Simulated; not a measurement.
# CH3 on W(110), longbridge start, 2x2 cell: photoemission fingerprints, part 4 of 4

Wanted: core-level shifts and unfolded surface bands for CH3 on W(110), longbridge start, 2x2 cell. Spin–orbit coupling is left out of the bands throughout.

DFT, PBE, plane-wave PAW, scalar-relativistic; PAW set soft_1.

So far, work function, upper face (eV): step 2 (the clean face) 4.85; step 3 (relaxation) 3.68; step 4 (layer-resolved bands, DOS and potential) 3.68; step 5 (before relaxation) 3.76.

## 6. Constant-energy maps

Analysers record intensity over the zone at fixed energy, so the same weights are taken on a square grid of wave vectors.

Input file input.yaml:

```yaml
crystal:
  lattice:
    - [6.34, 0.0, 0.0]
    - [3.17, 4.4830569927, 0.0]
    - [0.0, 0.0, 23.1845854891]
  atoms:
    - { symbol: H, position: [0.4108253183, -0.0409122073, 0.7036655273] }
    - { symbol: H, position: [0.1297199139, -0.041004063, 0.7036620649] }
    - { symbol: H, position: [0.4409605331, 0.6176489387, 0.7124861964] }
    - { symbol: C, position: [0.3352347671, -0.1708493701, 0.6870335888] }
    - { symbol: W, position: [-0.0001889755, 0.0063005321, 0.6134351338] }
    - { symbol: W, position: [0.493869903, 0.0062495741, 0.6135104022] }
    - { symbol: W, position: [-0.0052921116, 0.5105332484, 0.6108943925] }
    - { symbol: W, position: [0.5037400283, 0.4925734551, 0.6134033569] }
    - { symbol: W, position: [0.7489198415, 0.5012333994, 0.5183466251] }
    - { symbol: W, position: [0.2500430076, 0.501071503, 0.5183944104] }
    - { symbol: W, position: [0.7478859054, 0.0040365203, 0.5172338073] }
    - { symbol: W, position: [0.2500395525, -0.0001108902, 0.517934945] }
    - { symbol: W, position: [0.0, 0.0, 0.42017264] }
    - { symbol: W, position: [0.5, 0.0, 0.42017264] }
    - { symbol: W, position: [0.0, 0.5, 0.42017264] }
    - { symbol: W, position: [0.5, 0.5, 0.42017264] }
    - { symbol: W, position: [0.75, 0.5, 0.323490795] }
    - { symbol: W, position: [0.25, 0.5, 0.323490795] }
    - { symbol: W, position: [0.75, 0.0, 0.323490795] }
    - { symbol: W, position: [0.25, 0.0, 0.323490795] }
kpoints:
  mp_grid: { grid: [8, 8, 1] }
scf:
  occupations: { method: fermi_dirac, width: 0.05 }
  n_extra_bands: 19
hamiltonian:
  xc: pbe
  pseudopotentials: { kind: paw, paw: { folder: soft_1 } }
output:
  forces: true
  write_potential: true
  volumetric_format: []
  eigenstates:
    kpoints:
      - [0.2462844, -0.116922, 0.0]
      - [0.3924274, -0.0438504, 0.0]
      - [-0.4614296, 0.029221, 0.0]
      - [-0.3152866, 0.1022924, 0.0]
      - [-0.1691438, 0.175364, 0.0]
      - [-0.0230008, 0.2484354, 0.0]
      # [... 305 more points ...]
      - [-0.146143, -0.0730714, 0.0]
      - [0.0, 0.0, 0.0]
    e_range: [-3.0, 1.5]
    unfold:
      supercell_matrix: [[2, 0, 0], [0, 2, 0], [0, 0, 1]]
      layers:
        axis: 3
        edges: [0.150962, 0.434968, 0.435068, 0.565797, 0.565897, 0.885013]
efield:
  axis: 3
  dipole_correction: true
```

Run with:

```console
dft run input.yaml --threads 8 --pin off --max-ram 40960MiB --backend cuda --events-out ev --progress --plain --runs-dir out
```

Numbers of over 12 decimals in the logs are rounded to 6 here.

What it wrote:

```text
[...]
Crystal: 20 atoms, lattice volume = 658.966 Å³
Basis set: ecut = 420 eV, 12865 PW (Γ), exchange–correlation on 90×80×320 points (8 copies of the dense FFT grid, shifted against one another)
Bands: 135, of which v1, the nominal top of the filled ones, is band 116 counted from 1 (115 counted from 0)
Symmetry: 1 space group operations
[...]
k-points: 34 of 64 (time reversal used)
[...]
SCF iter   1: F=—  HF=-166471.089512 eV  |F-HF|=—  |Δ(HF+E_count)|=         —  Δρ=4.96e-2  dr2=5.00e1  ethr=3.10e-3  p=0.000 e·Å  D=4.66e-7 V/Å  ΔV_dip=-0.00 eV  dr2_dipole=1.81e0  V_vac-E_F(+/−)=6.99/6.99 eV  ⟨swp⟩=8.4  Hψ=21975  notcnv=0
[...]
SCF iter   6: F=—  HF=-166463.006982 eV  |F-HF|=—  |Δ(HF+E_count)|=   4.30e-3  Δρ=2.41e-4  dr2=1.03e-3  ethr=3.95e-6  p=0.197 e·Å  D=5.42e-2 V/Å  ΔV_dip=-1.26 eV  dr2_dipole=1.72e-5  V_vac-E_F(+/−)=3.70/4.96 eV  ⟨swp⟩=3.1  Hψ=8165  notcnv=0  defer=120
[...]
SCF 1 converged in 11 iterations: F = -166463.009222 eV  dr2 = 5.63e-8
[...]
SCF converged after 11 iterations
[...]
```

Run time: 22 s. Hardware: 1 × NVIDIA GB200 with 8 threads of Arm Neoverse V2, shared host; peak memory 11 GiB; 1.9 min of CPU time.

Numbers from this step:

```
free energy               : -166463.0092 eV
energy at zero smearing   : -166462.9598 eV
smearing term TS          : 0.09878 eV
Fermi energy              : 6.329 eV
work function, upper face : 3.685 eV
work function, lower face : 4.918 eV
```

A(k, E = +0.00 eV), top over kx and ky. Zero: Fermi level; centre [0, 0, 0]; axes [1, 0, 0], [0, 1, 0].

Values in eV⁻¹, 12 rows by 16 columns, each cell a mean:
```
0.38 0.39 0.51 0.44 0.48 0.81 0.82 0.77 0.77 0.83 0.82 0.48 0.44 0.51 0.39 0.38
0.66 0.24 0.60 0.17 0.35 0.75 0.36 0.48 0.48 0.36 0.75 0.35 0.17 0.60 0.24 0.66
0.65 0.19 0.15 0.51 0.43 1.01 0.78 0.40 0.40 0.77 1.01 0.43 0.51 0.15 0.19 0.65
0.54 0.12 0.60 0.46 0.49 0.14 0.76 0.62 0.62 0.77 0.14 0.48 0.46 0.60 0.12 0.54
0.99 0.80 0.59 0.40 0.41 0.17 0.49 0.76 0.76 0.50 0.17 0.41 0.40 0.59 0.81 0.99
0.56 0.47 0.63 0.27 0.34 0.39 0.63 0.38 0.38 0.63 0.39 0.34 0.27 0.62 0.47 0.56
0.56 0.47 0.62 0.27 0.34 0.39 0.63 0.38 0.38 0.63 0.39 0.34 0.27 0.63 0.47 0.56
0.99 0.81 0.59 0.40 0.41 0.17 0.50 0.76 0.76 0.49 0.17 0.41 0.40 0.59 0.80 0.99
0.54 0.12 0.60 0.46 0.48 0.14 0.77 0.62 0.62 0.76 0.14 0.49 0.46 0.60 0.12 0.54
0.65 0.19 0.15 0.51 0.43 1.01 0.77 0.40 0.40 0.78 1.01 0.43 0.51 0.15 0.19 0.65
0.66 0.24 0.60 0.17 0.35 0.75 0.36 0.48 0.48 0.36 0.75 0.35 0.17 0.60 0.24 0.66
0.38 0.39 0.51 0.44 0.48 0.82 0.83 0.77 0.77 0.82 0.81 0.48 0.44 0.51 0.39 0.38
```
Columns: kx (Å⁻¹) from -1.74 to 1.74; rows upwards: ky (Å⁻¹) from -1.74 to 1.74.

A(k, E = -0.50 eV), top over kx and ky. Zero: Fermi level; centre [0, 0, 0]; axes [1, 0, 0], [0, 1, 0].

Values in eV⁻¹, 12 rows by 16 columns, each cell a mean:
```
0.23 0.09 0.23 0.56 0.55 0.52 1.32 0.30 0.30 1.32 0.52 0.55 0.56 0.23 0.09 0.23
0.20 0.35 0.45 0.77 0.62 0.65 1.00 0.11 0.11 1.00 0.65 0.62 0.77 0.44 0.35 0.20
0.29 0.13 0.33 0.68 0.81 0.34 0.50 0.64 0.64 0.50 0.35 0.81 0.68 0.33 0.13 0.29
0.13 0.26 0.20 0.14 0.63 0.29 0.23 1.01 1.02 0.23 0.28 0.63 0.14 0.20 0.26 0.13
0.53 0.32 0.63 0.37 0.31 0.16 0.12 0.78 0.78 0.12 0.16 0.31 0.37 0.63 0.32 0.53
0.60 1.08 0.61 0.52 0.21 0.12 0.21 0.75 0.75 0.21 0.12 0.21 0.52 0.60 1.08 0.60
0.60 1.08 0.60 0.52 0.21 0.12 0.21 0.75 0.75 0.21 0.12 0.21 0.52 0.61 1.08 0.60
0.53 0.32 0.63 0.37 0.31 0.16 0.12 0.78 0.78 0.12 0.16 0.31 0.37 0.63 0.32 0.53
0.13 0.26 0.20 0.14 0.63 0.28 0.23 1.02 1.01 0.23 0.29 0.63 0.14 0.20 0.26 0.13
0.29 0.13 0.33 0.68 0.81 0.35 0.50 0.64 0.64 0.50 0.34 0.81 0.68 0.33 0.13 0.29
0.20 0.35 0.44 0.77 0.62 0.65 1.00 0.11 0.11 1.00 0.65 0.62 0.77 0.45 0.35 0.20
0.23 0.09 0.23 0.56 0.55 0.52 1.32 0.30 0.30 1.32 0.52 0.55 0.56 0.23 0.09 0.23
```
Columns: kx (Å⁻¹) from -1.74 to 1.74; rows upwards: ky (Å⁻¹) from -1.74 to 1.74.

Levels are drawn here with a half width of 0.05 eV, so heights of A(k,E) don't compare between steps with other widths.

In the map at +0.00 eV the intensity peaks 0.58 Å⁻¹ from the map's centre (the map runs past the first zone), and 17 % of the points pass 30 % of that peak; the grid step of 0.14 Å⁻¹ is coarse against sharp contours.

## 7. Summary of results

| Item | Value |
| --- | --- |
| work function | 3.68 eV (other face 4.92 eV) |
| change from the clean face | -1.16 eV |
| W 5d centre of the filled part above −10 eV, from the plotted curve, layer 1 | -2.65 eV |
| W 5d centre of the filled part above −10 eV, from the plotted curve, layer 3 | -3.18 eV |

**Reading.** The Fermi level of CH3 on W(110), longbridge start, 2x2 cell lies 3.68 eV (other face 4.92 eV) below the vacuum, a change of -1.16 eV from the clean face. Only the strongest levels a point were stored, too few to count surface states. The group slid 0.8 Å sideways from its starting site. After relaxation C4 stands 1.72 Å above the top layer, bonded to 3 W atoms at 2.28 to 2.45 Å. The bare lower face differs from the lower face of the clean 1×1 slab by 0.00 eV, a measure of the error from mesh and slab. A full set of core levels wasn't obtained in this session. At 21.2 eV the valence spectrum has its highest listed peaks within 10.8 eV at 1.9 eV (W 5d), 2.6 eV (W 5d) and 4.3 eV (W 5d). At 1486.7 eV the valence spectrum has its highest listed peaks within 13 eV at 1.9 eV (W 5d), 2.6 eV (W 5d) and 4.3 eV (W 5d). The shell named is the one with most of the intensity, cross sections included, not always the one with most states there. With the starting positions, the work function moves from 3.68 to 3.76 eV. Spin–orbit coupling is left out, which matters for the heavy atoms here. The slab's own atoms span 6.7 Å, so bulk bands appear as a few quantum-well levels, and states of the two faces can mix. The program warns of density or levels in the vacuum in some of these runs, so vacuum levels and energy differences can be a little off.

[Logs are printed without paths, hosts, clocks, repeated set-up lines and the standing remarks that a program may print on its own settings, such as how far it seeks lower states.]

[Hosts, paths, dates, database ids (printed as entryN), source tags and the programs' standing remarks are cut or masked in the printed files.]

[Maps of the electrostatic potential energy from the program leave out the sawtooth potential of an applied field or a dipole correction, so their vacuum need not be flat; work functions include it.]
